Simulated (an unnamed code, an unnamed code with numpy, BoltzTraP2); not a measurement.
## LuAlAs2 (invented, CuAu-ordered zincblende type): |S| of holes against n = N_ionised, fitted and tested on a withheld row

System: LuAlAs2 (invented, CuAu-ordered zincblende type), 1 Al, 1 Lu and 2 As in the cell, space group P-4m2. Cell as run: a = 4.112, b = 4.112, c = 6.145 Å, angles 90.0, 90.0, 90.0°, 4 atoms. From the study “LuAlAs2 (invented, CuAu-ordered zincblende type): polar coupling, polarons and model mobilities”.

Method: DFT LDA, scalar-relativistic, plane waves, PAW (unnamed code). Settings shared by all rows: cutoff 420 eV. The relaxation-time mobilities include in-scattering, computed again from the inputs after a first pass without it. The continuum model cannot tell whether a carrier traps itself on a few atoms, as holes do in many halides and oxides. Two models stand side by side: the polaron model dresses the carrier and counts polar modes alone, while the relaxation-time model keeps the bare mass and adds acoustic and impurity scattering, so their mobilities need not agree. Hellwarth's formula also reads low where kT is well under the phonon energy, by about 3kT/2ħω. These are closed-form models on parabolic, isotropic bands, good for trends.

Parabolic valleys; elastic rates added, polar scattering with in-scattering (Rode's ladder).

Results; the value marked ? is withheld:

| n = N_ionised (cm⁻³) | \|S\| of holes (μV/K) |
| --- | --- |
| 1.000e15 | 1140 |
| 1.000e16 | ? |
| 1.000e17 | 748 |
| 1.000e18 | 564 |
| 1.000e19 | 386 |
| 1.000e20 | 198 |

What |S| of holes should the row at n = N_ionised = 1.000e16 cm⁻³ hold? Fit a suitable law to the other rows.

**Law.** For a non-degenerate semiconductor the Seebeck coefficient moves by (k/e) ln 10 = 198 μV/K for each decade of carriers, a straight line in log10 n. Only rows with |S| over 200 μV/K (a picked bound, near the onset of degeneracy) and past any maximum of |S| are used. In symbols, S = c0 + c1 log10 n, with |S| of holes in μV/K.

**Fit.** Least squares on 4 rows: the means are 17.25 for log10 n and 709.5 for the value; the sums about the means are Sxx = 8.75 and Sxy = -1653.5. So c1 = Sxy/Sxx = -188.97 and c0 = 709.5 − c1 × 17.25 = 3969.26.

```csv
n = N_ionised (cm⁻³),log10 n,computed,fit,computed − fit
1.000e15,15,1140,1134.7,5.3
1.000e17,17,748,756.8,-8.8
1.000e18,18,564,567.8,-3.8
1.000e19,19,386,378.8,7.2
```

The slope is -189 μV/K a decade, 95 % of the non-degenerate 198.

**Prediction.** At n = N_ionised = 1.000e16 cm⁻³, log10 n = 16, so the law predicts 945.7 μV/K. The computed value is 943 μV/K, 2.7 below the prediction (0.3 % of it). The row lies between fitted rows, so this is an interpolation. The miss is smaller than the rms residual of the fit, 6.5.

Wall times in the study that this comes from, which may hold more runs than are used here (LDA, LuAlAs2, 4 atoms), all on 2 threads of Arm Neoverse V2, shared host:

| program | run | k-mesh | cutoff | dense mesh | runs | wall time |
| --- | --- | --- | --- | --- | --- | --- |
| unnamed code | SCF | 4×4×4 | 420 eV | – | 1 | 3.6 s |
| unnamed code | cell relaxation | 4×4×4 | 420 eV | – | 1 | 26 s |
| unnamed code | cell relaxation | 8×8×6 | 420 eV | – | 2 | 52 to 60 s each |
| unnamed code | SCF, dense-mesh levels and bands, from a saved state | 8×8×6 | 420 eV | 14×14×10 | 1 | 44 s |
| unnamed code | SCF and states at listed k-points, from a saved state | 8×8×6 | 420 eV | – | 3 | 13 to 49 s each |
| BoltzTraP2 | BoltzTraP2 interpolation and integration | – | – | 14×14×10 | 1 | 4.7 s |
| unnamed code | relaxation of atoms and states at listed k-points | 6×6×4 | 420 eV | – | 6 | 18 to 40 s each |
| unnamed code | DFPT phonons | 8×8×6 | 420 eV | – | 1 | 7.5 min |

[Launcher and loader lines and one remark on files are left out of these logs.]

[Logs are printed without paths, hosts, clocks, repeated set-up lines and the standing remarks that a program may print on its own settings, such as how far it seeks lower states.]

[Hosts, paths, dates, database ids (printed as entryN), source tags and the programs' standing remarks are cut or masked in the printed files.]
